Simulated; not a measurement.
# InP monolayer: modes against uniaxial strain along the armchair direction, normal to a, with the width clamped

Aim: how do the optical modes of InP monolayer shift and split under this strain?

Method: DFT PBE, scalar-relativistic, plane waves, PAW; PAW set soft_1.

Report form: the programs' logs are mostly left out.

## 1. Set-up

The cell holds 2 atoms: 1 In and 1 P. Its edges and angles: a = 4.250 Å, b = 4.250 Å, c = 24.800 Å, α = 90.0°, β = 90.0°, γ = 120.0°. Vacuum lies along c. The height across the vacuum is the one that the program set for its solve, not the one typed.

## 2. Bringing the structure to rest

Harmonic phonons are second derivatives at a point where the forces vanish, and they are wanted at zero stress, so atoms and cell are relaxed first. The program lengthens the typed cell of 20.0 Å along the normal to 24.8 Å, as its cut-off of the electrostatics needs, and moves no atom.

Input file input.yaml:

```yaml
crystal:
  lattice:
    - [4.25, 0.0, 0.0]
    - [-2.125, 3.68061, 0.0]
    - [0.0, 0.0, 20.0]
  atoms:
    - { symbol: In, position: [0.333333, 0.666667, 0.5125] }
    - { symbol: P, position: [0.666667, 0.333333, 0.4875] }
  periodic: [true, true, false]
kpoints:
  mp_grid: { grid: [9, 9, 1] }
hamiltonian:
  xc: pbe
  pseudopotentials: { kind: paw, paw: { folder: soft_1 } }
scf:
  occupations: { method: gaussian, width: 0.02 }
output:
  forces: true
  stress: true
  eigenvalues: true
  write_density: true
  write_potential: true
  elf: true
  volumetric_format: npy
relax:
  adjacent_minimum: "off"
  f_tol: 0.005
  max_steps: 80
  cell: { stress_2d_tol: 0.02 }
```

Launch:

```sh
dft run input.yaml --threads 4 --pin off --max-ram 16384MiB --backend cpu --events-out ev --progress --plain --runs-dir out
```

Wall time 8.9 s (4 threads of Arm Neoverse V2, shared host); peak memory 0.6 GiB; 33 s of CPU time.

Relaxation path:

| step | energy less that of the first step (eV) | largest force component (eV/Å) | volume (Å³) |
| --- | --- | --- | --- |
| 1 | 0.0000 | 0.0472 | 387.94 |
| 2 | -0.0031 | 0.0157 | 384.49 |
| 3 | -0.0035 | 0.0003 | 382.86 |
| 4* | -0.0034 | 0.0003 | 382.86 |

Relaxation steps marked * repeat the geometry before them on a plane-wave basis chosen anew for their cell, so energy and pressure can jump there.

Forces are held to the 6 operations that the run works with; a distortion that breaks them can't arise in this run.

| cell as run | before | after | change |
| --- | --- | --- | --- |
| a (Å) | 4.250 | 4.222 | -0.7 % |
| b (Å) | 4.250 | 4.222 | -0.7 % |

The relaxed structure:

```cif
data_structure
_symmetry_space_group_name_H-M 'P 1'
_symmetry_Int_Tables_number 1
_cell_length_a 4.2221
_cell_length_b 4.2221
_cell_length_c 24.8000
_cell_angle_alpha 90.000
_cell_angle_beta 90.000
_cell_angle_gamma 120.000
_cell_volume 382.86
loop_
_atom_site_label
_atom_site_type_symbol
_atom_site_fract_x
_atom_site_fract_y
_atom_site_fract_z
_atom_site_occupancy
In1 In 0.33333 0.66667 0.41313 1
P2 P 0.66667 0.33333 0.39333 1
```

This step gave:

| Property | Result |
| --- | --- |
| gap on the k-mesh | 1.038 eV |
| area per atom | 7.719 Å² |

Electrostatic potential energy in the ac plane at fractional y = 0.333, with atoms of P within 0.2 Å of it. With pseudopotentials it is smooth inside the atoms' cores, unlike the true potential.

Ten even steps from '0' (-9.8 eV) to '9' (0.5 eV), each cell a mean:
```
99999999999999
99999999999999
99999999999999
99999999999999
99999999999999
99999999999999
99999999999999
99999999999999
99999999999999
99999999999999
98888999999999
88888999999999
88778899999998
54345654323356
54345410000003
88888875434568
99999999999999
99999999999999
99999999999999
99999999999999
99999999999999
99999999999999
99999999999999
99999999999999
```
Columns run along a (4.2 Å; values clipped at the 3rd and 97th percentile), rows up along c (24.8 Å). Atoms in or near the plane, at fractional coordinates: P at (0.67, 0.39).

Valence density in the ac plane at fractional y = 0.333, with atoms of P within 0.2 Å of it. It is the smooth field of the valence electrons, not physical close to the nuclei.

Ten steps, logarithmic in the rise over the least value, from '0' (0.00 e/Å³) to '9' (0.65 e/Å³), each cell a mean:
```
00000000000000
00000000000000
00000000000000
00000000000000
00000000000000
00000000000000
00000000000000
00000000000000
00000000000000
00000000000000
00000000000000
00000000000000
33333333344333
66666778888877
77667899989998
44334567888876
10001122233221
00000000000000
00000000000000
00000000000000
00000000000000
00000000000000
00000000000000
00000000000000
```
Columns run along a (4.2 Å), rows up along c (24.8 Å). Atoms in or near the plane, at fractional coordinates: P at (0.67, 0.39).

ELF in the ac plane at fractional y = 0.333, with atoms of P within 0.2 Å of it. It is the smooth field of the valence electrons, not physical close to the nuclei.

Ten even steps from '_' (0.00) to '@' (0.88), each cell a mean:
```
____________________________
____________________________
____________________________
____________________________
____________________________
____________________________
____________________________
____________________________
____________________________
____________________________
____________________________
________________......______
::......::::--==========--::
==--::::--++##%%%%##%%%%##**
==::::::==##%%%%==..::##@@%%
--..__..::++%%@@@@@@@@@@%%**
__________..--==++****++--::
__________________..________
____________________________
____________________________
____________________________
____________________________
____________________________
____________________________
```
Columns run along a (4.2 Å), rows up along c (24.8 Å). Atoms in or near the plane, at fractional coordinates: P at (0.67, 0.39).

## 3. Tight relaxation

Phonons need small forces and stress, so the relaxation is finished with tight tolerances on 9×9×1 k points.

input.yaml, the sections that differ from step 2:

```yaml
crystal:
  lattice:
    - [4.2220820333, 0.0, 0.0]
    - [-2.1110410166, 3.6564302977, 0.0]
    - [0.0, 0.0, 24.8]
  atoms:
    - { symbol: In, position: [0.3333333333, 0.6666666667, 0.4131257197] }
    - { symbol: P, position: [0.6666666667, 0.3333333333, 0.3933258932] }
  periodic: [true, true, false]
scf:
  occupations: { method: fixed }
relax:
  adjacent_minimum: "off"
  f_tol: 0.001
  max_steps: 60
  cell: { stress_2d_tol: 0.002 }
# kpoints, hamiltonian, output: as in step 2
```

Wall time 9 s (4 threads); peak memory 0.59 GiB.

Little changed from the start: no atom moved by 0.005 Å and no cell edge by 0.1 %.

This step gave:

* gap on the k-mesh: 1.036 eV
* area per atom: 7.72 Å²

ELF in the ac plane at fractional y = 0.333, with atoms of P within 0.2 Å of it. It is the smooth field of the valence electrons, not physical close to the nuclei.

Ten even steps from '_' (0.00) to '@' (0.88), each cell a mean:
```
____________________________
____________________________
____________________________
____________________________
____________________________
____________________________
____________________________
____________________________
____________________________
____________________________
____________________________
________________......______
::......::::--==========--::
==--::::--++##%%%%##%%%%##**
==::::::==##%%%%==..::##@@%%
--..__..::++%%@@@@@@@@@@%%**
__________..--==++****++--::
__________________..________
____________________________
____________________________
____________________________
____________________________
____________________________
____________________________
```
Columns run along a (4.2 Å), rows up along c (24.8 Å). Atoms in or near the plane, at fractional coordinates: P at (0.67, 0.39).

Valence density in the ac plane at fractional y = 0.333, with atoms of P within 0.2 Å of it. It is the smooth field of the valence electrons, not physical close to the nuclei.

Ten steps, logarithmic in the rise over the least value, from '_' (0.00 e/Å³) to '@' (0.65 e/Å³), each cell a mean:
```
____________________________
____________________________
____________________________
____________________________
____________________________
____________________________
____________________________
____________________________
____________________________
____________________________
____________________________
____________________________
------------------====------
**********####%%%%%%%%%%####
####****##%%@@@@@@%%@@@@@@%%
====----==++**##%%%%%%%%##**
..______....::::::----::::..
____________________________
____________________________
____________________________
____________________________
____________________________
____________________________
____________________________
```
Columns run along a (4.2 Å), rows up along c (24.8 Å). Atoms in or near the plane, at fractional coordinates: P at (0.67, 0.39).

Electrostatic potential energy in the ac plane at fractional y = 0.333, with atoms of P within 0.2 Å of it. With pseudopotentials it is smooth inside the atoms' cores, unlike the true potential.

Ten even steps from '_' (-9.8 eV) to '@' (0.5 eV), each cell a mean:
```
@@@@@@@@@@@@@@@@@@@@@@@@@@@@
@@@@@@@@@@@@@@@@@@@@@@@@@@@@
@@@@@@@@@@@@@@@@@@@@@@@@@@@@
@@@@@@@@@@@@@@@@@@@@@@@@@@@@
@@@@@@@@@@@@@@@@@@@@@@@@@@@@
@@@@@@@@@@@@@@@@@@@@@@@@@@@@
@@@@@@@@@@@@@@@@@@@@@@@@@@@@
@@@@@@@@@@@@@@@@@@@@@@@@@@@@
@@@@@@@@@@@@@@@@@@@@@@@@@@@@
@@@@@@@@@@@@@@@@@@@@@@@@@@@@
@@%%%%%%%%@@@@@@@@@@@@@@@@@@
%%%%%%%%%%@@@@@@@@@@@@@@@@@@
%%%%####%%%%@@@@@@@@@@@@@@%%
++==--==++**++==--::----++**
++==--==++==..____________--
%%%%%%%%%%%%##++==--==++**%%
@@@@@@@@@@@@@@@@@@@@@@@@@@@@
@@@@@@@@@@@@@@@@@@@@@@@@@@@@
@@@@@@@@@@@@@@@@@@@@@@@@@@@@
@@@@@@@@@@@@@@@@@@@@@@@@@@@@
@@@@@@@@@@@@@@@@@@@@@@@@@@@@
@@@@@@@@@@@@@@@@@@@@@@@@@@@@
@@@@@@@@@@@@@@@@@@@@@@@@@@@@
@@@@@@@@@@@@@@@@@@@@@@@@@@@@
```
Columns run along a (4.2 Å; values clipped at the 3rd and 97th percentile), rows up along c (24.8 Å). Atoms in or near the plane, at fractional coordinates: P at (0.67, 0.39).

The largest force component left is 3.5e-4 meV/Å, within the tolerances set.

## 4. Modes at rest

The force constants come from the linear response of the density to a displacement.

The modes at rest are the reference of the series.

input.yaml, the sections that differ from step 3:

```yaml
crystal:
  lattice:
    - [4.2224802749, 0.0, 0.0]
    - [-2.1112401374, 3.6567751851, 0.0]
    - [0.0, 0.0, 24.8]
  atoms:
    - { symbol: In, position: [0.3333333333, 0.6666666667, 0.4131227579] }
    - { symbol: P, position: [0.6666666667, 0.3333333333, 0.393328855] }
  periodic: [true, true, false]
output:
  eigenvalues: true
phonons:
  method: dfpt
# kpoints, hamiltonian, scf: as in step 3
# relax: removed
```

It took 16 s on 4 threads; peak memory 0.98 GiB; 59 s of CPU time.

This step gave:

```yaml
sum_rule_residual_before_enforcement: 8.84e-5 eV/Å²
point_group: 3m
highest_optical_mode_at_the_zone_centre_no_lo_to_term: 333.5 cm⁻¹
lowest_optical_zone_centre_mode: 129.9 cm⁻¹
```

Without the LO-TO term. Patterns of degenerate modes are one choice out of their space. The modes at Γ (shares of kinetic energy by element, %):

| mode | frequency (cm⁻¹) | symmetry | In % | P % |
| --- | --- | --- | --- | --- |
| 1 | 0.0 | acoustic | 79 | 21 |
| 2 | 0.0 | acoustic | 79 | 21 |
| 3 | 0.0 | acoustic | 79 | 21 |
| 4 | 129.9 | A1 | 21 | 79 |
| 5 | 333.5 | E | 21 | 79 |
| 6 | 333.5 | E | 21 | 79 |

Displacements in mode 4 (129.9 cm⁻¹), the largest set to 1:
```
In1  0.00  0.00 -0.27
P2   0.00  0.00  1.00
```

Displacements in mode 5 (333.5 cm⁻¹), the largest set to 1:
```
In1  0.00 -0.27  0.00
P2   0.00  1.00  0.00
```

Before it was imposed, the acoustic sum rule was missed by 8.8e-5 eV/Å². Small misses are needed for a sound result but don't prove that mesh and cutoff are converged. The lowest optical mode is real, 130 cm⁻¹.

## 5. Relaxation of a member: uniaxial strain of +5 % along the armchair direction, normal to a, with the width clamped

The cell takes a uniaxial strain of +5 % along the armchair direction, normal to a, with the width clamped. The cell is held, and the atoms relax in it.

input.yaml, the sections that differ from step 4:

```yaml
crystal:
  lattice:
    - [4.2224802749, 0.0, 0.0]
    - [-2.1112401374, 3.8396139445, 0.0]
    - [0.0, 0.0, 24.8]
  atoms:
    - { symbol: In, position: [0.3354783362, 0.6709566723, 0.4119548596] }
    - { symbol: P, position: [0.6645216638, 0.3290433277, 0.3944967533] }
  periodic: [true, true, false]
scf:
  occupations: { method: gaussian, width: 0.02 }
output:
  forces: true
  stress: true
  eigenvalues: true
relax:
  adjacent_minimum: "off"
  f_tol: 0.001
  max_steps: 60
# kpoints, hamiltonian: as in step 4
# phonons: removed
```

Wall time 11 s (4 threads); peak memory 0.65 GiB; 43 s of CPU time.

Step by step:

| step | energy less that of the first step (eV) | largest force component (eV/Å) |
| --- | --- | --- |
| 1 | 0.0000 | 0.0487 |
| 2 | -0.0002 | 0.0041 |
| 3 | -0.0002 | 0.0006 |

Forces are held to the 2 operations that the run works with; a distortion that breaks them can't arise in this run.

Final coordinates:

```
In P
1.0
     4.22248    0.00000    0.00000
    -2.11124    3.83961    0.00000
     0.00000    0.00000   24.80000
In P
1 1
Cartesian
  0.0000 2.5794 10.2113
  2.1112 1.2603 9.7887
```

This step gave:

```
gap on the k-mesh : 0.4610 eV
area per atom     : 8.106 Å²
```

The largest force component left is 0.64 meV/Å.

## 6. Zone-centre modes of the member: uniaxial strain of +5 % along the armchair direction, normal to a, with the width clamped

The zone-centre modes follow for uniaxial strain of +5 % along the armchair direction, normal to a, with the width clamped.

input.yaml, the sections that differ from step 5:

```yaml
crystal:
  lattice:
    - [4.2224802749, 0.0, 0.0]
    - [-2.1112401374, 3.8396139445, 0.0]
    - [0.0, 0.0, 24.8]
  atoms:
    - { symbol: In, position: [0.3358868415, 0.671773683, 0.4117459014] }
    - { symbol: P, position: [0.6641131585, 0.328226317, 0.3947057115] }
  periodic: [true, true, false]
scf:
  occupations: { method: fixed }
output:
  eigenvalues: true
phonons:
  method: dfpt
# kpoints, hamiltonian: as in step 5
# relax: removed
```

The job ended after 21 s (4 threads; peak memory 1 GiB).

Numbers from this step:

```yaml
sum_rule_residual_before_enforcement: 1.07e-4 eV/Å²
point_group: m
highest_optical_mode_at_the_zone_centre_no_lo_to_term: 308.3 cm⁻¹
lowest_optical_zone_centre_mode: 115.7 cm⁻¹
```

(Part 1 of 2 ends here.)

[Logs are printed without paths, hosts, clocks, repeated set-up lines and the standing remarks that a program may print on its own settings, such as how far it seeks lower states.]

[Hosts, paths, dates, database ids (printed as entryN), source tags and the programs' standing remarks are cut or masked in the printed files.]
